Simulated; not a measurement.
# 1T-BiSI monolayer in a perpendicular field

Wanted: the out-of-plane response of the 1T-BiSI monolayer. A positive field points along +c.

Method: plane-wave DFT, PBE-D3(BJ), built-in PAW.

Report form: the programs' logs are mostly left out.

## (1) The structure

The cell holds 3 atoms: 1 I, 1 Bi and 1 S. Its edges and angles: a = 4.237 Å, b = 4.237 Å, c = 36.971 Å, α = 90.0°, β = 90.0°, γ = 120.0°. Vacuum lies along c.

## (2) Relaxing the slab

The starting cell is a guess, so the in-plane lattice and the atoms are relaxed first, with the slab cut off from its images along the normal.

input.yaml

```yaml
crystal:
  lattice:
    - [4.237, 0.0, 0.0]
    - [-2.1185, 3.6693496358, 0.0]
    - [0.0, 0.0, 36.9712880095]
  atoms:
    - { symbol: I, position: [0.6666666667, 0.3333333333, 0.4598162768] }
    - { symbol: Bi, position: [0.0, 0.0, 0.5098325257] }
    - { symbol: S, position: [0.3333333333, 0.6666666667, 0.5401837232] }
  periodic: [true, true, false]
kpoints:
  mp_grid: { grid: [12, 12, 1] }
hamiltonian:
  xc: pbe
  dispersion: d3bj
scf:
  occupations: { method: fermi_dirac, width: 0.05 }
  convergence: { dr2_threshold: 1.0e-09 }
relax:
  f_tol: 0.004
  max_steps: 90
  cell: {}
output:
  write_potential: true
  write_density: true
  volumetric_format: npy
```

Run with:

```bash
> dft run input.yaml --threads 2 --pin off --max-ram 3072MiB --backend cpu --events-out ev --progress --plain --runs-dir out
```

Wall time 72 s (2 threads of Intel Xeon Platinum 8488C (Sapphire Rapids), shared host); peak memory 0.85 GiB; 2.4 min of CPU time.

Step by step:

| step | energy less that of the first step (eV) | largest force component (eV/Å) | volume (Å³) |
| --- | --- | --- | --- |
| 1 | 0.0000 | 1.6394 | 574.79 |
| 2 | -0.2906 | 0.3240 | 577.84 |
| 3 | -0.3050 | 0.2635 | 576.75 |
| 4 | -0.3302 | 0.0392 | 563.19 |
| 5 | -0.3403 | 0.0603 | 546.30 |
| 6 | -0.3405 | 0.0119 | 546.39 |
| 7 | -0.3406 | 0.0003 | 546.24 |
| 8* | -0.3399 | 0.0004 | 546.24 |

Relaxation steps marked * repeat the geometry before them on a plane-wave basis chosen anew for their cell, so energy and pressure can jump there.

Forces are held to the 6 operations that the run works with; a distortion that breaks them can't arise in this run.

| cell as run | before | after | change |
| --- | --- | --- | --- |
| a (Å) | 4.237 | 4.130 | -2.5 % |
| b (Å) | 4.237 | 4.130 | -2.5 % |

The atoms that moved most (Å, along periodic axes as changes of fractional coordinates times the final cell, across vacuum about the mean position):

| atom | dx | dy | dz | length |
| --- | --- | --- | --- | --- |
| I1 | 0.000 | 0.000 | -0.306 | 0.306 |
| S3 | 0.000 | 0.000 | 0.271 | 0.271 |
| Bi2 | 0.000 | 0.000 | 0.035 | 0.035 |

The relaxed structure:

```
I Bi S
1.0
     4.13041    0.00000    0.00000
    -2.06520    3.57704    0.00000
     0.00000    0.00000   36.97129
I Bi S
1 1 1
Direct
  0.66667 0.33333 0.45155
  0.00000 0.00000 0.51077
  0.33333 0.66667 0.54752
```

This step gave:

| Item | Value |
| --- | --- |
| gap on the k-mesh | 2.031 eV |

The lattice constant a goes from 4.237 to 4.130 Å.

## (3) Single point, field 0

A sawtooth potential applies the field, turning back in the middle of the vacuum. With the dipole correction the typed value is the field outside the slab. The induced dipole is small, so the SCF threshold is tight.

The cell differs from the one that the last finished run ended in (c 36.971 → 21.548 Å).

input.yaml

```yaml
crystal:
  lattice:
    - [4.130409624, 0.0, 0.0]
    - [-2.065204812, 3.5770396625, 0.0]
    - [0.0, 0.0, 21.5481679503]
  atoms:
    - { symbol: I, position: [0.6666666667, 0.3333333333, 0.4176689183] }
    - { symbol: Bi, position: [0.0, 0.0, 0.5192840909] }
    - { symbol: S, position: [0.3333333333, 0.6666666667, 0.5823310817] }
kpoints:
  mp_grid: { grid: [12, 12, 1] }
  band_path:
    path: [[0, 0, 0], [0.5, 0, 0], [0.33333333, 0.33333333, 0], [0, 0, 0]]
    npoints: 16
hamiltonian:
  xc: pbe
  dispersion: d3bj
scf:
  occupations: { method: fermi_dirac, width: 0.02585 }
  convergence: { dr2_threshold: 1.0e-10 }
efield:
  axis: 3
  dipole_correction: true
  ramp_position: 0.97
  ramp_width: 0.06
  amplitude: 0
output:
  dos: { projected: true, e_range: [-6, 5] }
  write_potential: true
  write_density: true
  volumetric_format: npy
  elf: true
```

The job ended after 9.3 s (2 threads; peak memory 0.64 GiB).

This step gave:

* dipole along the normal: -0.03646 e·Å
* gap along the path: 1.997 eV
* smallest direct gap along the path: 2.247 eV
* step between the vacuum levels: 0.4466 eV
* ionisation energy, upper face: 6.491 eV
* electron affinity, upper face: 4.494 eV
* ionisation energy, lower face: 6.045 eV
* gap, the smaller of path and mesh: 1.997 eV

Running mean over a fixed 2.7 Å (it still follows the layers) of the planar mean; the ramp of the sawtooth is left out. The electron's electrostatic potential energy less the Fermi level by z:

| z (Å) | electron's electrostatic potential energy less the Fermi level (eV) |
| --- | --- |
| 3.0 | 5.02 |
| 3.5 | 5.02 |
| 4.0 | 5.02 |
| 4.5 | 5.02 |
| 5.0 | 5.02 |
| 5.5 | 5.01 |
| 6.0 | 4.97 |
| 6.5 | 4.80 |
| 7.0 | 4.10 |
| 7.5 | 2.97 |
| 8.0 | 1.82 |
| 8.5 | 0.604 |
| 9.0 | -0.387 |
| 9.5 | -2.04 |
| 10.0 | -4.18 |
| 10.5 | -5.75 |
| 11.0 | -6.45 |
| 11.5 | -6.96 |
| 12.0 | -6.41 |
| 12.5 | -3.77 |
| 13.0 | -0.656 |
| 13.5 | 1.61 |
| 14.0 | 3.46 |
| 14.5 | 4.84 |
| 15.0 | 5.33 |
| 15.5 | 5.44 |
| 16.0 | 5.46 |
| 16.5 | 5.47 |
| 17.0 | 5.47 |
| 17.5 | 5.47 |
| 18.0 | 5.47 |
| 18.5 | 5.47 |

The density of states has structure finer than the step of the table below, so its rows give means over 0.25 eV, whole bins alone (the curve runs from -6 to 2.96 eV). Peaks (eV: height): -3.350: 6.00, -2.280: 8.71, -2.170: 10.4, -1.370: 9.64, -1.070: 8.87, 2.630: 24.2, 2.930: 23.0.

Density of states against energy, zero at the Fermi level of the run, which the smearing sets inside the gap; means over each step:

| energy (eV) | density of states (states/eV a cell) |
| --- | --- |
| -5.25 | 0 |
| -5.00 | 0.108 |
| -4.75 | 3.22 |
| -4.50 | 1.55 |
| -4.25 | 2.83 |
| -4.00 | 2.13 |
| -3.75 | 2.28 |
| -3.50 | 3.22 |
| -3.25 | 3.41 |
| -3.00 | 1.97 |
| -2.75 | 1.37 |
| -2.50 | 2.90 |
| -2.25 | 6.53 |
| -2.00 | 3.44 |
| -1.75 | 3.35 |
| -1.50 | 4.20 |
| -1.25 | 4.47 |
| -1.00 | 1.41 |
| -0.75 | 0 |
| -0.50 | 0 |
| -0.25 | 0 |
| 0.00 | 0 |
| 0.25 | 0 |
| 0.50 | 0 |
| 0.75 | 0 |
| 1.00 | 0.118 |
| 1.25 | 1.09 |
| 1.50 | 2.36 |
| 1.75 | 1.97 |
| 2.00 | 2.25 |
| 2.25 | 2.51 |
| 2.50 | 4.57 |
| 2.75 | 6.80 |

Projected DOS per atom over height of the atomic layer and energy from the Fermi level. Layers: I Bi S from below.

Ten even steps from '_' (0.00 states/eV) to '@' (3.33 states/eV), each cell a mean:
```
::@@++
..++::
__==..
..==..
__..__
______
______
______
______
______
++..++
**__--
%%__++
==__--
....::
--::--
::::::
::::::
..::::
__..__
______
______
```
Columns: height of the atomic layer (Å) from 9 to 12.5 (not evenly spaced); rows upwards: energy from the Fermi level (eV) from -5.96 to 2.95.

The electronic bands at the labelled points (eV, zero at the Fermi level of the run, which the smearing sets inside the gap):

| point | band 16 | band 17 | band 18 | band 19 | band 20 | band 21 | band 22 | band 23 |
| --- | --- | --- | --- | --- | --- | --- | --- | --- |
| Γ | -2.40 | -1.53 | -1.27 | -1.27 | 0.98 | 1.85 | 1.85 | 4.51 |
| halfway | -2.97 | -2.15 | -1.48 | -1.24 | 1.37 | 2.52 | 2.65 | 4.97 |
| M | -3.48 | -2.33 | -1.75 | -1.70 | 1.50 | 2.87 | 2.93 | 4.46 |
| halfway | -3.42 | -2.24 | -2.18 | -1.41 | 2.13 | 2.65 | 2.93 | 5.23 |
| K | -3.96 | -2.22 | -2.21 | -1.41 | 2.56 | 2.63 | 3.01 | 6.60 |
| halfway | -2.67 | -2.30 | -1.82 | -1.06 | 1.77 | 2.36 | 2.70 | 5.32 |
| Γ | -2.40 | -1.53 | -1.27 | -1.27 | 0.98 | 1.85 | 1.85 | 4.51 |

Electrostatic potential energy in the ca plane at fractional y = 0.000, with atoms of Bi within 0.2 Å of it. With pseudopotentials it is smooth inside the atoms' cores, unlike the true potential.

Ten even steps from '0' (-39 eV) to '9' (4 eV), each cell a mean:
```
99999999999999999999986100005899999999999999
99999999999999999999987410037899999999999999
99999999999999999999998765578999999999999999
99999999999999999998899888888999999999999999
99999999999999999988889999999999999999999999
99999999999999999987889999998899999999999999
99999999999999999988889988889999999999999999
99999999999999999999998877788999999999999999
99999999999999999999998631257899999999999999
99999999999999999999987200016899999999999999
99999999999999999999986000005899999999999999
```
Columns run along c (16.0 Å, from fractional 0.10 to 0.84 of the cell; values clipped at the 3rd and 97th percentile), rows up along a (4.1 Å). Atoms in or near the plane, at fractional coordinates: Bi at (0.52, 0.00).

ELF in the ca plane at fractional y = 0.000, with atoms of Bi within 0.2 Å of it. It is the smooth field of the valence electrons, not physical close to the nuclei.

Ten even steps from '0' (0.00) to '9' (0.76), each cell a mean:
```
00000000000000000000025521254210000000000000
00000000000000000122224554553210000000000000
00000000000000013566533455433332100000000000
00000000000000146899873223346776420000000000
00000000000001358999985211368988631000000000
00000000000001368999996211368998641000000000
00000000000001257999984212357887531000000000
00000000000000135788753344334554210000000000
00000000000000001344323555543221000000000000
00000000000000000001124542354210000000000000
00000000000000000000025523145210000000000000
```
Columns run along c (16.0 Å, from fractional 0.10 to 0.84 of the cell), rows up along a (4.1 Å). Atoms in or near the plane, at fractional coordinates: Bi at (0.52, 0.00).

Valence density in the ca plane at fractional y = 0.000, with atoms of Bi within 0.2 Å of it. It is the smooth field of the valence electrons, not physical close to the nuclei.

Ten steps, logarithmic in the rise over the least value, from '0' (0.0 e/Å³) to '9' (7.5 e/Å³), each cell a mean:
```
00000000000000000000113699974200000000000000
00000000000000000011113578753110000000000000
00000000000000000112222344432210000000000000
00000000000000001223222222222221000000000000
00000000000000001233322111222221000000000000
00000000000000001233332111223321100000000000
00000000000000001233322112222221000000000000
00000000000000001122222233332211000000000000
00000000000000000111122456643110000000000000
00000000000000000001113689863210000000000000
00000000000000000000124799974200000000000000
```
Columns run along c (16.0 Å, from fractional 0.10 to 0.84 of the cell), rows up along a (4.1 Å). Atoms in or near the plane, at fractional coordinates: Bi at (0.52, 0.00).

The gap is 2.00 eV, with the valence edge 6.49 eV and the conduction edge 4.49 eV under the upper vacuum level. Spin-orbit coupling, left out in this run, matters for the bands of elements this heavy.

## (4) Single point, field 0.1 V/Å

Changes to input.yaml since step 3:

```diff
@@ -25,5 +25,4 @@
   ramp_width: 0.06
-  amplitude: 0
+  amplitude: 0.1
 output:
-  dos: { projected: true, e_range: [-6, 5] }
   write_potential: true
@@ -31,2 +30 @@
   volumetric_format: npy
-  elf: true
```

Run time: 9.8 s. Hardware: 2 threads; peak memory 0.61 GiB; 19 s of CPU time.

The dipole is 0.00846 e·Å, 0.0449 e·Å from its value without field, and the gap 1.989 eV.

## (5) Single point, field -0.1 V/Å

Changes to input.yaml since step 4:

```diff
@@ -25,3 +25,3 @@
   ramp_width: 0.06
-  amplitude: 0.1
+  amplitude: -0.1
 output:
```

It took 9.8 s on 2 threads; peak memory 0.61 GiB; 19 s of CPU time.

The dipole is -0.0814 e·Å, -0.0449 e·Å from its value without field, and the gap 2.005 eV.

## (6) Response, atoms held

This step: plane-wave DFT, PBE-D3(BJ), built-in PAW; response to a field along the normal, atoms held.

The dipoles give the slope, and the difference of two potentials shows where the field is screened.

This step gave:

```yaml
equivalent_conductor_thickness_p_eps_0ae: 5.502 Å
distance_between_the_outer_atoms: 3.548 Å
```

Table of dipole of the cell by applied field:

| applied field (V/Å) | dipole of the cell (e·Å) |
| --- | --- |
| -0.1000 | -0.0814 |
| 0.0000 | -0.0365 |
| 0.1000 | 0.00846 |

Local field over the applied field, running mean. From the potentials at -0.1 and 0.1 V/Å; running mean over 2.5 Å. The local field over applied field by z:

| z (Å) | local field over applied field |
| --- | --- |
| 4.5 | 0.999 |
| 5.0 | 0.996 |
| 5.5 | 0.987 |
| 6.0 | 0.962 |
| 6.5 | 0.901 |
| 7.0 | 0.783 |
| 7.5 | 0.620 |
| 8.0 | 0.440 |
| 8.5 | 0.271 |
| 9.0 | 0.141 |
| 9.5 | 0.0764 |
| 10.0 | 0.0578 |
| 10.5 | 0.0507 |
| 11.0 | 0.0502 |
| 11.5 | 0.0662 |
| 12.0 | 0.105 |
| 12.5 | 0.196 |
| 13.0 | 0.348 |
| 13.5 | 0.526 |
| 14.0 | 0.695 |
| 14.5 | 0.838 |
| 15.0 | 0.930 |
| 15.5 | 0.974 |
| 16.0 | 0.991 |
| 16.5 | 0.997 |
| 17.0 | 0.999 |
| 17.5 | 1.000 |

Electrons, planar mean, per unit field. Induced electron density against z:

z (Å), induced electron density (e/Å³ per V/Å) and a bar from the least value:
```
     4.02    0.00000 ###############
     4.45    0.00000 ###############
     4.74    0.00001 ###############
     5.17    0.00003 ###############
     5.46    0.00005 ###############
     5.89    0.00014 ###############
     6.18    0.00026 ################
     6.61    0.00062 #################
     6.90    0.00107 ###################
     7.33    0.00220 ########################
     7.61    0.00310 ############################
     8.04    0.00344 ##############################
     8.33    0.00228 #########################
     8.76    0.00129 ####################
     9.19    0.00017 ###############
     9.48    0.00014 ###############
     9.91   -0.00042 #############
    10.20   -0.00062 ############
    10.63   -0.00007 ##############
    10.92    0.00030 ################
    11.35    0.00082 ##################
    11.64    0.00036 ################
    12.07   -0.00097 ##########
    12.35   -0.00127 #########
    12.79   -0.00156 ########
    13.22   -0.00298 #
    13.50   -0.00329 
    13.93   -0.00231 ####
    14.22   -0.00150 ########
    14.65   -0.00068 ############
    14.94   -0.00038 #############
    15.37   -0.00015 ##############
    15.66   -0.00008 ##############
    16.09   -0.00003 ###############
    16.38   -0.00002 ###############
    16.81   -0.00001 ###############
    17.09    0.00000 ###############
    17.53    0.00000 ###############
```

The smaller of the gaps on the path and on the k-mesh, counted as 0 under 0.03 eV. Gap against applied field:

| applied field (V/Å) | gap (eV) |
| --- | --- |
| -0.1000 | 2.01 |
| 0.0000 | 2.00 |
| 0.1000 | 1.99 |

By hand: between -0.1 and 0.1 V/Å the dipole changes by 0.08984 e·Å, a slope of 0.4492 e·Å²/V. A perfect conductor of thickness t has p = ε₀AEt, so t = 180.95 × 0.4492 / 14.775 = 5.50 Å (e/ε₀ = 180.95 V·Å, A in Å²).

The induced dipole is that of a conductor 5.50 Å thick.

## (7) What came out

```json
{
 "gap without field": "2.00 eV",
 "ionisation energy, upper face": "6.49 eV",
 "electron affinity, upper face": "4.49 eV",
 "step between the vacuum levels": "0.447 eV",
 "equivalent conductor thickness, atoms held": "5.50 Å"
}
```

The induced dipole equals that of a perfect conductor 5.50 Å thick, while the outer atoms lie 3.55 Å apart; an out-of-plane ε follows only once a thickness t is chosen, by 1 − 1/ε = 5.50 Å / t. The two faces differ: the vacuum level above lies 0.45 eV higher than the one below. The gap stays within 0.01 eV of 2.00 eV over the fields run, up to 0.1 V/Å in size. Semilocal functionals give gaps that are too small, and excitons are not included. Spin-orbit coupling is left out, which matters for the bands of elements this heavy.

[Logs are printed without paths, hosts, clocks, repeated set-up lines and the standing remarks that a program may print on its own settings, such as how far it seeks lower states.]

[Hosts, paths, dates, database ids (printed as entryN), source tags and the programs' standing remarks are cut or masked in the printed files.]

[Maps of the electrostatic potential energy from the program leave out the sawtooth potential of an applied field or a dipole correction, so their vacuum need not be flat; planar profiles and work functions include it.]

[The density of states shown here was stored with 400 of the rows of the run's finer table, so its peaks can read low, often by over a quarter, or be missed, and its means over a window can be off by a tenth or more.]
